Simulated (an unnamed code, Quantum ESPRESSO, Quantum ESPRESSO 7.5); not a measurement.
# Work function of Ti(0001), 4 layers, one monolayer of H on top sites

Aim: the work function of each face of Ti(0001), 4 layers, one monolayer of H on top sites, and how it moves with functional, pseudopotentials and boundary condition.

Program: Quantum ESPRESSO 7.5. Level of theory: plane-wave DFT, PBE, GBRV ultrasoft pseudopotentials (geometry and cross-check by the unnamed code with PAW datasets; geometry under PBE). Results are calculated unless marked as measured.

Report form: the programs' logs are mostly left out.

### Step 1. Starting point

The cell holds 5 atoms: 4 Ti and 1 H. Its edges and angles: a = 2.950 Å, b = 2.950 Å, c = 26.027 Å, α = 90.0°, β = 90.0°, γ = 60.0°. It derives from Ti. Vacuum lies along c.

Coordinates:

```cif
data_structure
_symmetry_space_group_name_H-M 'P 1'
_symmetry_Int_Tables_number 1
_cell_length_a 2.9500
_cell_length_b 2.9500
_cell_length_c 26.0269
_cell_angle_alpha 90.000
_cell_angle_beta 90.000
_cell_angle_gamma 60.000
_cell_volume 196.15
loop_
_atom_site_label
_atom_site_type_symbol
_atom_site_fract_x
_atom_site_fract_y
_atom_site_fract_z
_atom_site_occupancy
Ti1 Ti 0.66667 0.66667 0.31890 1
Ti2 Ti 0.00000 0.00000 0.40890 1
Ti3 Ti 0.66667 0.66667 0.49889 1
Ti4 Ti 0.00000 0.00000 0.58889 1
H5 H 0.00000 0.00000 0.66227 1
```

### Step 2. Relaxation with the unnamed code

The geometry comes first, from a plane-wave PAW code, so that the later runs on this slab share one structure.

File input.yaml:

```yaml
crystal:
  lattice:
    - [2.95, 0.0, 0.0]
    - [1.475, 2.5547749412, 0.0]
    - [0.0, 0.0, 26.0269]
  atoms:
    - { symbol: Ti, position: [0.6666666667, 0.6666666667, 0.3189008295] }
    - { symbol: Ti, position: [0.0, 0.0, 0.4088961805] }
    - { symbol: Ti, position: [0.6666666667, 0.6666666667, 0.4988915315] }
    - { symbol: Ti, position: [0.0, 0.0, 0.5888868824] }
    - { symbol: H, position: [0.0, 0.0, 0.662272495] }
kpoints:
  mp_grid: { grid: [12, 12, 1] }
hamiltonian:
  xc: pbe
scf:
  occupations: { method: fermi_dirac, width: 0.1 }
  convergence: { dr2_threshold: 1.0e-08 }
efield:
  axis: 3
  dipole_correction: true
  ramp_position: 0.97
  ramp_width: 0.04
relax:
  f_tol: 0.01
  constraints: [{ sites: [0, 1] }]
output:
  write_potential: true
  write_density: true
  volumetric_format: npy
```

Command:

```
$ dft run input.yaml --threads 4 --pin off --max-ram 8192MiB --backend cpu --events-out ev --progress --plain --runs-dir out
```

Run time: 11 s. Hardware: 4 threads of AMD EPYC 9R14 (Zen 4), shared host; peak memory 0.55 GiB.

Step by step:

```
step  energy less that of the first step (eV)  largest force component (eV/Å)
   1                                   0.0000                          0.9818
   2                                  -0.0306                          1.1218
   3                                  -0.0857                          0.1506
   4                                  -0.0878                          0.0257
   5                                  -0.0878                          0.0002
```

Forces are held to the 6 operations that the run works with; a distortion that breaks them can't arise in this run.

The atoms that moved most (Å):

```
atom     dx     dy      dz  length
  H5  0.000  0.000  -0.154   0.154
 Ti3  0.000  0.000  -0.030   0.030
 Ti4  0.000  0.000   0.005   0.005
```

Final coordinates:

```cif
data_structure
_symmetry_space_group_name_H-M 'P 1'
_symmetry_Int_Tables_number 1
_cell_length_a 2.9500
_cell_length_b 2.9500
_cell_length_c 26.0269
_cell_angle_alpha 90.000
_cell_angle_beta 90.000
_cell_angle_gamma 60.000
_cell_volume 196.15
loop_
_atom_site_label
_atom_site_type_symbol
_atom_site_fract_x
_atom_site_fract_y
_atom_site_fract_z
_atom_site_occupancy
Ti1 Ti 0.66667 0.66667 0.31890 1
Ti2 Ti 0.00000 0.00000 0.40890 1
Ti3 Ti 0.66667 0.66667 0.49774 1
Ti4 Ti 0.00000 0.00000 0.58908 1
H5 H 0.00000 0.00000 0.65634 1
```

The relaxation lowers the energy by 18 meV an atom. Held were the atoms numbered 1 and 2; the forces quoted are those on the free ones.

This step gave:

- free energy: -10012.1922 eV
- energy at zero smearing: -10012.0728 eV
- smearing term TS: 0.2386 eV
- Fermi energy: 1.391 eV
- symmetry operations: 6
- work function of the upper face: 6.499 eV
- work function of the lower face: 4.397 eV
- dipole along the normal: -0.08757 e·Å

### Step 3. SCF with pw.x

The two faces differ, so the slab has a dipole. tefield with eamp = 0 and dipfield cancel the false field of the periodic images; the ramp (emaxpos, eopreg) must lie in the vacuum. pw.x drops all symmetry for this, which costs k-points.

Level of this step: plane-wave DFT, PBE, GBRV ultrasoft pseudopotentials (Quantum ESPRESSO 7.5).

File scf.in:

```
&control
  prefix = 'scf'
  outdir = './out'
  pseudo_dir = './pseudo'
  calculation = 'scf'
  tprnfor = .true.
  tefield = .true.
  dipfield = .true.
/
&system
  ibrav = 0
  nat = 5
  ntyp = 2
  ecutwfc = 40
  ecutrho = 200
  occupations = 'smearing'
  smearing = 'mv'
  degauss = 0.02
  edir = 3
  emaxpos = 0.97
  eopreg = 0.04
  eamp = 0.0
/
&electrons
  conv_thr = 1e-07
  mixing_beta = 0.4
  electron_maxstep = 120
  mixing_mode = 'local-TF'
/
ATOMIC_SPECIES
  Ti  47.8670  ti_pbe_v1.4.uspp.F.UPF
  H   1.0080  h_pbe_v1.4.uspp.F.UPF
CELL_PARAMETERS angstrom
  2.95000000002073 0.00000000000000 0.00000000000000
  1.47500000001037 2.55477494118205 0.00000000000000
  0.00000000000000 0.00000000000000 26.02690000000000
ATOMIC_POSITIONS crystal
  Ti  0.666666666667 0.666666666667 0.318900829500
  Ti  0.000000000000 0.000000000000 0.408896180500
  Ti  0.666666666667 0.666666666667 0.497740910814
  Ti  0.000000000000 0.000000000000 0.589081933573
  H   -0.000000000000 0.000000000000 0.656338694765
K_POINTS automatic
  12 12 1 0 0 0
```

Command:

```
$ OMP_NUM_THREADS=1 mpirun -n 4 pw.x -nk 4 -in scf.in > scf.out
```

This step gave:

```
free energy             : -6503.3720 eV
Fermi energy            : 1.401 eV
dipole along the normal : -0.08619 e·Å
```

The run needed 29 iterations to bring the estimated error under 1e-07 Ry; the largest force on any atom, held or free, is 0.51 eV/Å.

### Step 4. Electrostatic potential

plot_num = 11 writes the bare and Hartree potential. It leaves out exchange and correlation, which fade slowly, so it flattens close to the surface.

File pot.in:

```
&inputpp
  prefix = 'scf'
  outdir = './out'
  filplot = 'pot.dat'
  plot_num = 11
/
```

Command:

```
$ OMP_NUM_THREADS=1 mpirun -n 4 pp.x -in pot.in > pot.out
```

Read from the output:

- work function of the upper face: 6.490 eV
- slope of the potential above: 1.67e-6 eV/Å
- upper vacuum line continued to the top atoms, over the Fermi level: 6.490 eV
- work function of the lower face: 4.419 eV
- slope of the potential below: -7.76e-4 eV/Å
- lower vacuum line continued to the bottom atoms, over the Fermi level: 4.415 eV

Electrostatic potential energy of an electron, with the sawtooth; zero at the Fermi level. Potential energy, planar mean against z:

```
z (Å)  potential energy, planar mean (eV)
  0.0                                4.94
  0.5                                4.42
  1.0                                4.42
  1.5                                4.42
  2.0                                4.42
  2.5                                4.42
  3.0                                4.42
  3.5                                4.42
  4.0                                4.42
  4.5                                4.41
  5.0                                4.38
  5.5                                4.30
  6.0                                4.06
  6.5                                3.39
  7.0                                1.55
  7.5                               -3.40
  8.0                               -15.6
  8.5                               -17.4
  9.0                               -4.72
  9.5                              -0.209
 10.0                               -6.02
 10.5                               -18.3
 11.0                               -13.8
 11.5                               -2.27
 12.0                               -1.27
 12.5                               -11.0
 13.0                               -19.1
 13.5                               -8.74
 14.0                              -0.655
 14.5                               -2.51
 15.0                               -14.6
 15.5                               -18.6
 16.0                               -6.08
 16.5                                1.66
 17.0                                2.59
 17.5                                4.89
 18.0                                6.16
 18.5                                6.42
 19.0                                6.48
 19.5                                6.49
 20.0                                6.49
 20.5                                6.49
 21.0                                6.49
 21.5                                6.49
 22.0                                6.49
 22.5                                6.49
 23.0                                6.49
 23.5                                6.49
 24.0                                6.49
 24.5                                6.49
 25.0                                6.49
 25.5                                5.98
```

Electrostatic potential energy in the ca plane at fractional y = 0.000, with atoms of Ti and H within 0.2 Å of it. With pseudopotentials it is smooth inside the atoms' cores, unlike the true potential.

Values in eV, 5 rows by 16 columns, each cell a mean:
```
  0  -5 -54 -19   0   0 -18 -55  -8  -2   6   6   6   6   6   6
 -8  -1 -10  -3  -5  -5  -3 -10   1   5   6   6   6   6   6   6
-12   0  -2   0  -9  -8   0  -2   2   6   6   6   6   6   6   6
 -4  -2 -23  -7  -3  -3  -7 -24  -1   4   6   6   6   6   6   6
  1  -7 -64 -25   1   1 -23 -65 -13  -7   6   6   6   6   6   6
```
Columns run along c (16.0 Å, from fractional 0.32 to 0.93 of the cell; values clipped at the 3rd and 97th percentile), rows up along a (3.0 Å). Atoms in or near the plane, at fractional coordinates: Ti at (0.41, 0.00), Ti at (0.59, 0.00), H at (0.66, 0.00).

The vacuum is flat to 0.8 meV/Å, so its level is well defined. Inside the slab the curve depends on the local part of the pseudopotentials; only the vacuum level has a meaning of its own.

### Step 5. Planar and running averages

A running mean over one period damps the atomic wiggles and leaves the mean of this pseudopotential's potential.

File avg.in:

```
1
pot.dat
1.0
444
3
4.4263055017
```

Command:

```
$ OMP_NUM_THREADS=1 average.x < avg.in > avg.out
```

Electrostatic potential energy of an electron, with the sawtooth; zero at the Fermi level; window 2.3423 Å. The potential energy by z:

```
z (Å)  planar mean (eV)  running mean (eV)
  0.0              4.94               5.22
  0.5              4.42               4.78
  1.0              4.42               4.49
  1.5              4.42               4.42
  2.0              4.42               4.42
  2.5              4.42               4.42
  3.0              4.42               4.42
  3.5              4.42               4.42
  4.0              4.41               4.41
  4.5              4.41               4.39
  5.0              4.38               4.32
  5.5              4.30               4.14
  6.0              4.07               3.62
  6.5              3.40               2.20
  7.0              1.56              -1.52
  7.5             -3.36              -6.36
  8.0             -15.6              -8.67
  8.5             -17.6              -8.99
  9.0             -4.69              -8.62
  9.5            -0.187              -8.33
 10.0             -5.97              -8.58
 10.5             -18.4              -8.82
 11.0             -13.8              -8.86
 11.5             -2.27              -8.73
 12.0             -1.23              -8.70
 12.5             -11.0              -8.87
 13.0             -19.2              -8.91
 13.5             -8.73              -8.67
 14.0            -0.657              -8.21
 14.5             -2.50              -8.48
 15.0             -14.6              -9.05
 15.5             -18.5              -8.81
 16.0             -6.03              -7.19
 16.5              1.69              -2.66
 17.0              2.58               2.15
 17.5              4.91               4.41
 18.0              6.16               5.38
 18.5              6.42               6.15
 19.0              6.48               6.42
 19.5              6.49               6.47
 20.0              6.49               6.49
 20.5              6.49               6.49
 21.0              6.49               6.49
 21.5              6.49               6.49
 22.0              6.49               6.49
 22.5              6.49               6.49
 23.0              6.49               6.49
 23.5              6.49               6.49
 24.0              6.49               6.49
 24.5              6.49               6.42
 25.0              6.49               6.14
 25.5              5.99               5.70
```

Where the running mean is not flat inside, average.x's window, rounded to the grid, doesn't match the spacings there.

### Step 6. Density by pp.x

The density shows how far the electrons spill into the vacuum.

File rho.in:

```
&inputpp
  prefix = 'scf'
  outdir = './out'
  filplot = 'rho.dat'
  plot_num = 0
/
```

Command:

```
$ OMP_NUM_THREADS=1 mpirun -n 4 pp.x -in rho.in > rho.out
```

Numbers from this step:

```
electrons by integration : 49.00 e
```

Mean over planes. The valence density, planar mean by z:

```
z (Å)  valence density, planar mean (e/Å³)
  4.0                               1.2e-4
  4.5                               3.6e-4
  5.0                              0.00107
  5.5                              0.00312
  6.0                              0.00892
  6.5                               0.0241
  7.0                               0.0599
  7.5                                0.203
  8.0                                 1.19
  8.5                                 1.34
  9.0                                0.343
  9.5                                0.192
 10.0                                0.414
 10.5                                 1.38
 11.0                                 1.05
 11.5                                0.241
 12.0                                0.213
 12.5                                0.787
 13.0                                 1.41
 13.5                                0.568
 14.0                                0.185
 14.5                                0.251
 15.0                                 1.11
 15.5                                 1.38
 16.0                                0.314
 16.5                                0.146
 17.0                                0.178
 17.5                               0.0764
 18.0                               0.0180
 18.5                              0.00376
 19.0                               7.7e-4
 19.5                               1.6e-4
 20.0                               4.8e-5
```

Valence density in the ca plane at fractional y = 0.000, with atoms of Ti and H within 0.2 Å of it. It is the smooth field of the valence electrons, not physical close to the nuclei.

Ten steps, logarithmic in the rise over the least value, from '0' (0.0 e/Å³) to '9' (7.5 e/Å³), each cell a mean:
```
22223699953223222379985455310000000000000000
33223477632233322247763333100000000000000000
33322233322234322233432111000000000000000000
44322222222244432222221110000000000000000000
44322233222234432223321111000000000000000000
33322356532233322235642222100000000000000000
22223699843223222369985344210000000000000000
22224798963222222489896466310000000000000000
```
Columns run along c (16.0 Å, from fractional 0.32 to 0.93 of the cell), rows up along a (3.0 Å). Atoms in or near the plane, at fractional coordinates: Ti at (0.41, 0.00), Ti at (0.59, 0.00), H at (0.66, 0.00).

The density integrates to 49.000 electrons, as the 49 of the input ask.

### Step 7. Projections on atomic orbitals

projwfc.x splits the states by atom and orbital; the spilling says how much the atomic basis misses.

File pdos.in:

```
&projwfc
  prefix = 'scf'
  outdir = './out'
  filpdos = 'pdos'
  Emin = -6.599
  Emax = 5.401
  DeltaE = 0.1
  ngauss = 0
  degauss = 0.01
/
```

Command:

```
$ OMP_NUM_THREADS=1 mpirun -n 4 projwfc.x -in pdos.in > pdos.out
```

Read from the output:

- spilling of the projection: 0.0261

Projected DOS an atom over height of the atomic layer and energy from the Fermi level. Columns are the atomic layers from the bottom up.

Values in states/eV, 22 rows by 5 columns, each cell a mean:
```
2.21 1.39 1.92 2.45 0.20
2.56 1.12 1.33 1.81 0.12
1.70 0.95 1.21 0.78 0.15
1.56 1.67 1.27 1.22 0.17
1.26 1.00 0.91 1.05 0.16
0.86 1.23 1.36 1.52 0.56
1.01 1.19 1.05 1.08 0.56
0.62 0.92 1.06 0.96 0.57
0.41 0.58 0.56 0.46 0.34
0.31 0.37 0.40 0.39 0.23
0.21 0.17 0.24 0.20 0.13
0.21 0.25 0.25 0.28 0.11
0.11 0.15 0.11 0.16 0.04
0.11 0.17 0.16 0.17 0.04
0.05 0.11 0.12 0.09 0.02
0.02 0.07 0.10 0.05 0.01
0.01 0.03 0.04 0.02 0.00
0.00 0.00 0.00 0.00 0.00
0.00 0.00 0.00 0.00 0.00
0.00 0.00 0.00 0.00 0.00
0.00 0.00 0.00 0.00 0.00
0.00 0.00 0.00 0.00 0.00
```
Columns: height of the atomic layer (Å) from 8.3 to 17.1 (not evenly spaced); rows upwards: energy from the Fermi level (eV) from -8.00 to 0.600.

The atomic orbitals miss 2.6 % of the occupied states, so charges and projections are rough.

### Step 8. Self-consistent run: open boundaries by the effective screening medium

Open boundaries by another road: assume_isolated = 'esm' with bc1, the slab centred on z = 0.

File esm.in:

```
&control
  prefix = 'esm'
  outdir = './out'
  pseudo_dir = './pseudo'
  calculation = 'scf'
  tprnfor = .true.
/
&system
  ibrav = 0
  nat = 5
  ntyp = 2
  ecutwfc = 40
  ecutrho = 200
  occupations = 'smearing'
  smearing = 'mv'
  degauss = 0.02
  assume_isolated = 'esm'
  esm_bc = 'bc1'
/
&electrons
  conv_thr = 1e-07
  mixing_beta = 0.4
  electron_maxstep = 120
  mixing_mode = 'local-TF'
/
ATOMIC_SPECIES
  Ti  47.8670  ti_pbe_v1.4.uspp.F.UPF
  H   1.0080  h_pbe_v1.4.uspp.F.UPF
CELL_PARAMETERS angstrom
  2.95000000002073 0.00000000000000 0.00000000000000
  1.47500000001037 2.55477494118205 0.00000000000000
  0.00000000000000 0.00000000000000 26.02690000000000
ATOMIC_POSITIONS crystal
  Ti  0.666666666667 0.666666666667 -0.168718932632
  Ti  0.000000000000 0.000000000000 -0.078723581632
  Ti  0.666666666667 0.666666666667 0.010121148682
  Ti  0.000000000000 0.000000000000 0.101462171440
  H   -0.000000000000 0.000000000000 0.168718932632
K_POINTS automatic
  12 12 1 0 0 0
```

Command:

```
$ OMP_NUM_THREADS=1 mpirun -n 4 pw.x -nk 4 -in esm.in > esm.out
```

Numbers from this step:

| Quantity | Value |
| --- | --- |
| free energy | -6503.3742 eV |
| Fermi energy | -5.454 eV |
| vacuum line at the lower end of the cell, over the Fermi level | 4.412 eV |
| vacuum line at the upper end of the cell, over the Fermi level | 6.495 eV |

The potential energy, planar mean oscillates, so the rows of the table below give means over windows of 1 Å about each position, cut where the curve ends. Its maxima inside the range that stand out by 2 % of the span (Å: eV): -3.2: -0.180, -0.9: -0.530, 1.5: -0.299. Its minima: -4.4: -19.6, -2.1: -19.3, 0.2: -19.3, 2.7: -19.7.

Electrostatic potential energy of an electron; zero at the Fermi level. Potential energy, planar mean against z; means over each step:

```
z (Å)  potential energy, planar mean (eV)
  -12                                4.41
  -11                                4.41
  -10                                4.41
   -9                                4.41
   -8                                4.39
   -7                                4.19
   -6                                2.60
   -5                               -8.36
   -4                               -12.0
   -3                               -2.93
   -2                               -15.6
   -1                               -2.49
    0                               -13.9
    1                               -5.96
    2                               -7.54
    3                               -13.0
    4                                1.77
    5                                5.27
    6                                6.44
    7                                6.49
    8                                6.49
    9                                6.49
   10                                6.50
   11                                6.50
   12                                6.50
```

The vacuum levels are read from the outermost 0.7 Å of the cell on either side.

The run needed 62 iterations to bring the estimated error under 1e-07 Ry; the largest force on any atom, held or free, is 0.51 eV/Å.

The upper level is 6.495 eV against 6.490 eV from the periodic run.

(Continued in part 2 of 2.)

[Logs are printed without paths, hosts, clocks, repeated set-up lines and the standing remarks that a program may print on its own settings, such as how far it seeks lower states.]

[Hosts, paths, dates, database ids (printed as entryN), source tags and the programs' standing remarks are cut or masked in the printed files.]

[Maps of the electrostatic potential energy from the unnamed code leave out the sawtooth potential of an applied field or a dipole correction, so their vacuum need not be flat; planar profiles and work functions include it.]
